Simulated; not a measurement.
# HfTe2 monolayer (1T) under uniaxial strain along the armchair direction, normal to a, with the width clamped

Aim: how do the optical modes of HfTe2 monolayer (1T) shift and split under this strain?

Method: DFT PBEsol, scalar-relativistic, plane waves, PAW; PAW set soft_1.

Most raw output is cut from this account.

## 1. Starting point

The cell holds 3 atoms: 1 Hf and 2 Te. Its edges and angles: a = 3.950 Å, b = 3.950 Å, c = 30.424 Å, α = 90.0°, β = 90.0°, γ = 120.0°. Vacuum lies along c. The height across the vacuum is the one that the program set for its solve, not the one typed.

## 2. A rough relaxation first

The start is far from rest, so a relaxation with loose tolerances brings it close first. The program lengthens the typed cell of 20.0 Å along the normal to 30.4 Å, as its cut-off of the electrostatics needs, and moves no atom.

input.yaml reads:

```yaml
crystal:
  lattice:
    - [3.95, 0.0, 0.0]
    - [-1.975, 3.4208, 0.0]
    - [0.0, 0.0, 20.0]
  atoms:
    - { symbol: Hf, position: [0.0, 0.0, 0.5] }
    - { symbol: Te, position: [0.333333, 0.666667, 0.5828] }
    - { symbol: Te, position: [0.666667, 0.333333, 0.4172] }
  periodic: [true, true, false]
kpoints:
  mp_grid: { grid: [6, 6, 1] }
hamiltonian:
  xc: pbesol
  pseudopotentials: { kind: paw, paw: { folder: soft_1 }, xc_functional: pbe }
scf:
  occupations: { method: gaussian, width: 0.1 }
output:
  forces: true
  stress: true
  eigenvalues: true
relax:
  adjacent_minimum: "off"
  f_tol: 0.05
  max_steps: 80
  cell: { stress_2d_tol: 0.02 }
```

Command:

```
dft run input.yaml --threads 4 --pin off --max-ram 16384MiB --backend cpu --events-out ev --progress --plain --runs-dir out
```

Elapsed: 14 s, on 4 threads of Arm Neoverse V1, shared host; peak memory 0.77 GiB; 54 s of CPU time.

Relaxation path:

```
step  energy less that of the first step (eV)  largest force component (eV/Å)  volume (Å³)
   1                                   0.0000                          0.9038       411.09
   2                                  -0.0034                          0.8536       408.51
   3                                  -0.0928                          0.0472       404.00
   4                                  -0.0948                          0.0143       400.73
   5                                  -0.0950                          0.0019       399.64
  6*                                  -0.0944                          0.0021       399.64
```

Relaxation steps marked * repeat the geometry before them on a plane-wave basis chosen anew for their cell, so energy and pressure can jump there.

The run keeps the 12 symmetry operations that it works with, so distortions that break them were not tested.

```
cell as run  before  after  change
      a (Å)   3.950  3.895  -1.4 %
      b (Å)   3.950  3.895  -1.4 %
```

The atoms that moved most (Å, along periodic axes as changes of fractional coordinates times the final cell, across vacuum about the mean position):

```
atom     dx     dy      dz  length
 Te2  0.000  0.000   0.116   0.116
 Te3  0.000  0.000  -0.116   0.116
```

The relaxed structure:

```cif
data_structure
_symmetry_space_group_name_H-M 'P 1'
_symmetry_Int_Tables_number 1
_cell_length_a 3.8946
_cell_length_b 3.8946
_cell_length_c 30.4240
_cell_angle_alpha 90.000
_cell_angle_beta 90.000
_cell_angle_gamma 120.000
_cell_volume 399.64
loop_
_atom_site_label
_atom_site_type_symbol
_atom_site_fract_x
_atom_site_fract_y
_atom_site_fract_z
_atom_site_occupancy
Hf1 Hf 0.00000 0.00000 0.32869 1
Te2 Te 0.33333 0.66667 0.38693 1
Te3 Te 0.66667 0.33333 0.27044 1
```

Numbers from this step:

* gap on the k-mesh: 0 eV
* area per atom: 4.379 Å²

The relaxation ends with a largest force component of 0.0021 eV/Å.

## 3. Bringing the structure to rest

The cell and atoms are relaxed, since residual forces and stress would shift the frequencies.

input.yaml reads:

```yaml
crystal:
  lattice:
    - [3.8945834313, 0.0, 0.0]
    - [-1.9472917157, 3.3728081887, 0.0]
    - [0.0, 0.0, 30.424]
  atoms:
    - { symbol: Hf, position: [0.0, 0.0, 0.328687878] }
    - { symbol: Te, position: [0.3333333333, 0.6666666667, 0.3869332249] }
    - { symbol: Te, position: [0.6666666667, 0.3333333333, 0.2704425311] }
  periodic: [true, true, false]
kpoints:
  mp_grid: { grid: [12, 12, 1] }
hamiltonian:
  xc: pbesol
  pseudopotentials: { kind: paw, paw: { folder: soft_1 }, xc_functional: pbe }
scf:
  occupations: { method: gaussian, width: 0.1 }
output:
  forces: true
  stress: true
  eigenvalues: true
  write_density: true
  write_potential: true
  elf: true
  volumetric_format: npy
relax:
  adjacent_minimum: "off"
  f_tol: 0.005
  max_steps: 80
  cell: { stress_2d_tol: 0.02 }
```

Elapsed: 30 s, on 4 threads; peak memory 0.85 GiB.

Relaxation path:

```
step  energy less that of the first step (eV)  largest force component (eV/Å)  volume (Å³)
   1                                   0.0000                          0.0312       399.64
   2                                  -0.0006                          0.0690       396.98
   3                                  -0.0011                          0.0140       396.99
   4                                  -0.0012                          0.0002       396.36
  5*                                  -0.0010                          0.0002       396.36
```

Relaxation steps marked * repeat the geometry before them on a plane-wave basis chosen anew for their cell, so energy and pressure can jump there.

Forces are held to the 12 operations that the run works with; a distortion that breaks them can't arise in this run.

```
cell as run  before  after  change
      a (Å)   3.895  3.879  -0.4 %
      b (Å)   3.895  3.879  -0.4 %
```

The atoms that moved most (Å, along periodic axes as changes of fractional coordinates times the final cell, across vacuum about the mean position):

```
atom     dx     dy      dz  length
 Te2  0.000  0.000   0.011   0.011
 Te3  0.000  0.000  -0.011   0.011
```

Final coordinates:

```xyz
3
Lattice="3.8786 0.0000 0.0000 -1.9393 3.3589 0.0000 0.0000 0.0000 30.4240" Properties=species:S:1:pos:R:3
Hf    0.0000    0.0000   10.0000
Te    0.0000    2.2393   11.7827
Te    1.9393    1.1196    8.2173
```

This step gave:

- area per atom: 4.343 Å²

Electrostatic potential energy in the ac plane at fractional y = 0.000, with atoms of Hf within 0.2 Å of it. With pseudopotentials it is smooth inside the atoms' cores, unlike the true potential.

Values in eV, 24 rows by 14 columns, each cell a mean:
```
  0   0   0   0   0   0   0   0   0   0   0   0   0   0
  0   0   0   0   0   0   0   0   0   0   0   0   0   0
  0   0   0   0   0   0   0   0   0   0   0   0   0   0
  0   0   0   0   0   0   0   0   0   0   0   0   0   0
  0   0   0   0   0   0   0   0   0   0   0   0   0   0
  0   0   0   0   0   0   0   0   0   0   0   0   0   0
  0   0   0   0   0   0   0   0   0   0   0   0   0   0
  0   0   0   0   0   0   0   0   0   0   0   0   0   0
  0   0   0   0   0   0   0   0   0   0   0   0   0   0
  0   0   0   0   0   0   0   0   0   0   0   0   0   0
  0   0   0   0   0   0   0   0   0   0   0   0   0   0
  0   0   0   0   0   0   0   0   0   0   0   0   0   0
  0   0   0   0   0   0   0   0   0   0   0   0   0   0
  0   0   0  -1  -1  -1  -1  -2  -1  -1  -1   0   0   0
 -3  -2  -3  -3  -5  -7  -9 -10  -8  -6  -4  -3  -2  -2
-16 -15 -14 -13  -9  -6  -5  -4  -5  -6 -10 -13 -15 -15
-16 -16 -15 -13  -9  -6  -4  -4  -5  -7 -11 -14 -15 -16
 -3  -3  -3  -3  -5  -7  -9 -10  -9  -6  -4  -3  -3  -3
  0   0   0  -1  -1  -1  -2  -2  -2  -1  -1  -1   0   0
  0   0   0   0   0   0   0   0   0   0   0   0   0   0
  0   0   0   0   0   0   0   0   0   0   0   0   0   0
  0   0   0   0   0   0   0   0   0   0   0   0   0   0
  0   0   0   0   0   0   0   0   0   0   0   0   0   0
  0   0   0   0   0   0   0   0   0   0   0   0   0   0
```
Columns run along a (3.9 Å; values clipped at the 3rd and 97th percentile), rows up along c (30.4 Å). Atoms in or near the plane, at fractional coordinates: Hf at (0.00, 0.33).

ELF in the ac plane at fractional y = 0.000, with atoms of Hf within 0.2 Å of it. It is the smooth field of the valence electrons, not physical close to the nuclei.

Values, 24 rows by 14 columns, each cell a mean:
```
0.00 0.00 0.00 0.00 0.00 0.00 0.00 0.00 0.00 0.00 0.00 0.00 0.00 0.00
0.00 0.00 0.00 0.00 0.00 0.00 0.00 0.00 0.00 0.00 0.00 0.00 0.00 0.00
0.00 0.00 0.00 0.00 0.00 0.00 0.00 0.00 0.00 0.00 0.00 0.00 0.00 0.00
0.00 0.00 0.00 0.00 0.00 0.00 0.00 0.00 0.00 0.00 0.00 0.00 0.00 0.00
0.00 0.00 0.00 0.00 0.00 0.00 0.00 0.00 0.00 0.00 0.00 0.00 0.00 0.00
0.00 0.00 0.00 0.00 0.00 0.00 0.00 0.00 0.00 0.00 0.00 0.00 0.00 0.00
0.00 0.00 0.00 0.00 0.00 0.00 0.00 0.00 0.00 0.00 0.00 0.00 0.00 0.00
0.00 0.00 0.00 0.00 0.00 0.00 0.00 0.00 0.00 0.00 0.00 0.00 0.00 0.00
0.00 0.00 0.00 0.00 0.00 0.00 0.00 0.00 0.00 0.00 0.00 0.00 0.00 0.00
0.00 0.00 0.00 0.00 0.00 0.00 0.00 0.00 0.00 0.00 0.00 0.00 0.00 0.00
0.00 0.00 0.00 0.00 0.00 0.00 0.00 0.00 0.00 0.00 0.00 0.00 0.00 0.00
0.00 0.00 0.00 0.00 0.00 0.00 0.00 0.00 0.00 0.00 0.00 0.00 0.00 0.00
0.00 0.00 0.00 0.01 0.02 0.04 0.05 0.06 0.05 0.03 0.01 0.01 0.00 0.00
0.02 0.03 0.06 0.15 0.29 0.44 0.52 0.54 0.51 0.39 0.25 0.12 0.04 0.02
0.10 0.14 0.27 0.47 0.61 0.64 0.62 0.61 0.63 0.64 0.58 0.41 0.21 0.12
0.55 0.52 0.43 0.31 0.30 0.41 0.49 0.51 0.48 0.37 0.28 0.34 0.47 0.53
0.60 0.57 0.47 0.31 0.27 0.38 0.46 0.49 0.45 0.33 0.26 0.35 0.52 0.58
0.10 0.14 0.27 0.47 0.61 0.64 0.62 0.60 0.62 0.64 0.58 0.41 0.21 0.12
0.02 0.03 0.07 0.17 0.32 0.47 0.55 0.58 0.54 0.43 0.28 0.13 0.05 0.03
0.00 0.00 0.00 0.01 0.02 0.05 0.07 0.08 0.06 0.04 0.02 0.01 0.00 0.00
0.00 0.00 0.00 0.00 0.00 0.00 0.00 0.00 0.00 0.00 0.00 0.00 0.00 0.00
0.00 0.00 0.00 0.00 0.00 0.00 0.00 0.00 0.00 0.00 0.00 0.00 0.00 0.00
0.00 0.00 0.00 0.00 0.00 0.00 0.00 0.00 0.00 0.00 0.00 0.00 0.00 0.00
0.00 0.00 0.00 0.00 0.00 0.00 0.00 0.00 0.00 0.00 0.00 0.00 0.00 0.00
```
Columns run along a (3.9 Å), rows up along c (30.4 Å). Atoms in or near the plane, at fractional coordinates: Hf at (0.00, 0.33).

Valence density in the ac plane at fractional y = 0.000, with atoms of Hf within 0.2 Å of it. It is the smooth field of the valence electrons, not physical close to the nuclei.

Ten steps, logarithmic in the rise over the least value, from '0' (0 e/Å³) to '9' (17 e/Å³), each cell a mean:
```
00000000000000
00000000000000
00000000000000
00000000000000
00000000000000
00000000000000
00000000000000
00000000000000
00000000000000
00000000000000
00000000000000
00000000000000
00000000000000
00000000000000
00111222211100
98531111112368
98632111112379
00111222211110
00000000000000
00000000000000
00000000000000
00000000000000
00000000000000
00000000000000
```
Columns run along a (3.9 Å), rows up along c (30.4 Å). Atoms in or near the plane, at fractional coordinates: Hf at (0.00, 0.33).

## 4. Tight relaxation

Phonons need small forces and stress, so the relaxation is finished with tight tolerances on 12×12×1 k points.

input.yaml, the sections that differ from step 3:

```yaml
crystal:
  lattice:
    - [3.8785781719, 0.0, 0.0]
    - [-1.939289086, 3.3589472274, 0.0]
    - [0.0, 0.0, 30.424]
  atoms:
    - { symbol: Hf, position: [0.0, 0.0, 0.328687878] }
    - { symbol: Te, position: [0.3333333333, 0.6666666667, 0.3872831762] }
    - { symbol: Te, position: [0.6666666667, 0.3333333333, 0.2700925798] }
  periodic: [true, true, false]
scf:
  occupations: { method: methfessel_paxton, width: 0.2 }
output:
  forces: true
  stress: true
  eigenvalues: true
relax:
  adjacent_minimum: "off"
  f_tol: 0.001
  max_steps: 60
  cell: { stress_2d_tol: 0.002 }
# kpoints, hamiltonian: as in step 3
```

Wall time 33 s (4 threads); peak memory 0.86 GiB; 2.1 min of CPU time.

Little changed from the start: no atom moved by 0.005 Å and no cell edge by 0.1 %.

Numbers from this step:

| Item | Value |
| --- | --- |
| area per atom | 4.346 Å² |

The largest force component left is 0.0058 meV/Å, within the tolerances set.

## 5. Modes at rest

Phonons follow from the second derivative of the energy, found here by linear response.

The modes at rest are the reference of the series.

input.yaml, the sections that differ from step 4:

```yaml
crystal:
  lattice:
    - [3.8802843735, 0.0, 0.0]
    - [-1.9401421868, 3.3604248414, 0.0]
    - [0.0, 0.0, 30.424]
  atoms:
    - { symbol: Hf, position: [0.0, 0.0, 0.328687878] }
    - { symbol: Te, position: [0.3333333333, 0.6666666667, 0.3872389962] }
    - { symbol: Te, position: [0.6666666667, 0.3333333333, 0.2701367598] }
  periodic: [true, true, false]
output:
  eigenvalues: true
phonons:
  method: dfpt
# kpoints, hamiltonian, scf: as in step 4
# relax: removed
```

Run time: 2.3 min. Hardware: 4 threads; peak memory 2.1 GiB; 9.1 min of CPU time.

This step gave:

* sum-rule residual before enforcement: 9.55e-5 eV/Å²
* point group: -3m
* highest optical mode at the zone centre (no LO-TO term): 182.1 cm⁻¹
* lowest optical zone-centre mode: 101.0 cm⁻¹

Patterns of degenerate modes are one choice out of their space. The modes at Γ (shares of kinetic energy by element, %):

```
mode  frequency (cm⁻¹)  symmetry  Hf %  Te %
   1               0.0  acoustic    41    59
   2               0.0  acoustic    41    59
   3               0.0  acoustic    41    59
   4             101.0        Eg     0   100
   5             101.0        Eg     0   100
   6             102.2        Eu    59    41
   7             102.2        Eu    59    41
   8             142.6       A1g     0   100
   9             182.1       A2u    59    41
```

Displacements in mode 5 (101.0 cm⁻¹), the largest set to 1:
```
Hf1  0.00  0.00  0.00
Te2  0.05 -1.00  0.00
Te3 -0.05  1.00  0.00
```

Displacements in mode 8 (142.6 cm⁻¹), the largest set to 1:
```
Hf1  0.00  0.00  0.00
Te2  0.00  0.00  1.00
Te3  0.00  0.00 -1.00
```

Before it was imposed, the acoustic sum rule was missed by 9.5e-5 eV/Å². Small misses are needed for a sound result but don't prove that mesh and cutoff are converged. The lowest optical mode is real, 101 cm⁻¹.

## 6. Relaxation of a member: uniaxial strain of +5 % along the armchair direction, normal to a, with the width clamped

The cell takes a uniaxial strain of +5 % along the armchair direction, normal to a, with the width clamped. The cell is held, and the atoms relax in it.

input.yaml, the sections that differ from step 5:

```yaml
crystal:
  lattice:
    - [3.8802843735, 0.0, 0.0]
    - [-1.9401421868, 3.5284460834, 0.0]
    - [0.0, 0.0, 30.424]
  atoms:
    - { symbol: Hf, position: [0.0, 0.0, 0.328687878] }
    - { symbol: Te, position: [0.3297798212, 0.6595596424, 0.3860155392] }
    - { symbol: Te, position: [0.6702201788, 0.3404403576, 0.2713602168] }
  periodic: [true, true, false]
output:
  forces: true
  stress: true
  eigenvalues: true
relax:
  adjacent_minimum: "off"
  f_tol: 0.001
  max_steps: 60
# kpoints, hamiltonian, scf: as in step 5
# phonons: removed
```

The job ended after 42 s (4 threads; peak memory 1 GiB).

Relaxation path:

```
step  energy less that of the first step (eV)  largest force component (eV/Å)
   1                                   0.0000                          0.0787
   2                                   0.0015                          0.1417
   3                                  -0.0008                          0.0036
   4                                  -0.0008                          0.0003
```

Relaxation step 2 was tried and not accepted.

The run keeps the 4 symmetry operations that it works with, so distortions that break them were not tested.

The atoms that moved most (Å):

```
atom     dx      dy      dz  length
 Te2  0.000  -0.005  -0.009   0.010
 Te3  0.000   0.005   0.009   0.010
```

Final coordinates:

```xyz
3
Lattice="3.8803 0.0000 0.0000 -1.9401 3.5284 0.0000 0.0000 0.0000 30.4240" Properties=species:S:1:pos:R:3
Hf    0.0000    0.0000   10.0000
Te    0.0000    2.3220   11.7351
Te    1.9401    1.2064    8.2649
```

Numbers from this step:

* area per atom: 4.564 Å²

The largest force component left is 0.28 meV/Å.

## 7. Zone-centre modes of the member: uniaxial strain of +5 % along the armchair direction, normal to a, with the width clamped

The zone-centre modes follow for uniaxial strain of +5 % along the armchair direction, normal to a, with the width clamped.

input.yaml, the sections that differ from step 6:

```yaml
crystal:
  lattice:
    - [3.8802843735, 0.0, 0.0]
    - [-1.9401421868, 3.5284460834, 0.0]
    - [0.0, 0.0, 30.424]
  atoms:
    - { symbol: Hf, position: [0.0, 0.0, 0.328687878] }
    - { symbol: Te, position: [0.3290401729, 0.6580803458, 0.3857178846] }
    - { symbol: Te, position: [0.6709598271, 0.3419196542, 0.2716578714] }
  periodic: [true, true, false]
output:
  eigenvalues: true
phonons:
  method: dfpt
# kpoints, hamiltonian, scf: as in step 6
# relax: removed
```

Run time: 3.3 min. Hardware: 4 threads; peak memory 2.2 GiB; 13 min of CPU time.

Numbers from this step:

| Quantity | Value |
| --- | --- |
| sum-rule residual before enforcement | 3.92e-4 eV/Å² |
| point group | 2/m |
| highest optical mode at the zone centre (no LO-TO term) | 175.2 cm⁻¹ |
| lowest optical zone-centre mode | 90.9 cm⁻¹ |

Patterns of degenerate modes are one choice out of their space. The modes at Γ (shares of kinetic energy by element, %):

```
mode  frequency (cm⁻¹)  symmetry  Hf %  Te %
   1               0.0  acoustic    41    59
   2               0.0  acoustic    41    59
   3               0.0  acoustic    41    59
   4              90.9        Au    59    41
   5              96.9        Bu    59    41
   6             101.2        Ag     0   100
   7             101.8        Bg     0   100
   8             138.0        Ag     0   100
   9             175.2        Bu    59    41
```

Displacements in mode 4 (90.9 cm⁻¹), the largest set to 1:
```
Hf1  1.00  0.00  0.00
Te2 -0.70  0.00  0.00
Te3 -0.70  0.00  0.00
```

Displacements in mode 6 (101.2 cm⁻¹), the largest set to 1:
```
Hf1  0.00  0.00  0.00
Te2  0.00  1.00  0.08
Te3  0.00 -1.00 -0.08
```

The lowest optical mode is real, 90.9 cm⁻¹, and the highest lies at 175.2 cm⁻¹.

For the highest optical mode at the zone centre (no LO-TO term), step 5 gave 182 cm⁻¹; this run, with strain 5 %, gives 175 cm⁻¹ (-4 %).

## 8. A member of the series: uniaxial strain of -3 % along the armchair direction, normal to a, with the width clamped

The cell takes a uniaxial strain of -3 % along the armchair direction, normal to a, with the width clamped. The cell is held, and the atoms relax in it.

input.yaml, the sections that differ from step 7:

```yaml
crystal:
  lattice:
    - [3.8802843735, 0.0, 0.0]
    - [-1.9401421868, 3.2596120961, 0.0]
    - [0.0, 0.0, 30.424]
  atoms:
    - { symbol: Hf, position: [0.0, 0.0, 0.328687878] }
    - { symbol: Te, position: [0.3354061077, 0.6708122155, 0.3877898934] }
    - { symbol: Te, position: [0.6645938923, 0.3291877845, 0.2695858626] }
  periodic: [true, true, false]
output:
  forces: true
  stress: true
  eigenvalues: true
relax:
  adjacent_minimum: "off"
  f_tol: 0.001
  max_steps: 60
# kpoints, hamiltonian, scf: as in step 7
# phonons: removed
```

Elapsed: 50 s, on 4 threads; peak memory 0.97 GiB; 3.3 min of CPU time.

The steps of the relaxation:

```
step  energy less that of the first step (eV)  largest force component (eV/Å)
   1                                   0.0000                          0.0882
   2                                   0.0018                          0.1629
   3                                  -0.0011                          0.0036
   4                                  -0.0011                          0.0026
   5                                  -0.0011                          0.0001
```

Relaxation step 2 was tried and not accepted.

Forces are held to the 4 operations that the run works with; a distortion that breaks them can't arise in this run.

The atoms that moved most (Å):

```
atom     dx      dy      dz  length
 Te3  0.000  -0.008  -0.009   0.012
 Te2  0.000   0.008   0.009   0.012
```

The relaxed structure:

```xyz
3
Lattice="3.8803 0.0000 0.0000 -1.9401 3.2596 0.0000 0.0000 0.0000 30.4240" Properties=species:S:1:pos:R:3
Hf    0.0000    0.0000   10.0000
Te    0.0000    2.1942   11.8068
Te    1.9401    1.0654    8.1932
```

Numbers from this step:

```
area per atom : 4.216 Å²
```

The largest force component left is 0.050 meV/Å.

(Part 1 of 2 ends here.)

[Logs are printed without paths, hosts, clocks, repeated set-up lines and the standing remarks that a program may print on its own settings, such as how far it seeks lower states.]

[Hosts, paths, dates, database ids (printed as entryN), source tags and the programs' standing remarks are cut or masked in the printed files.]
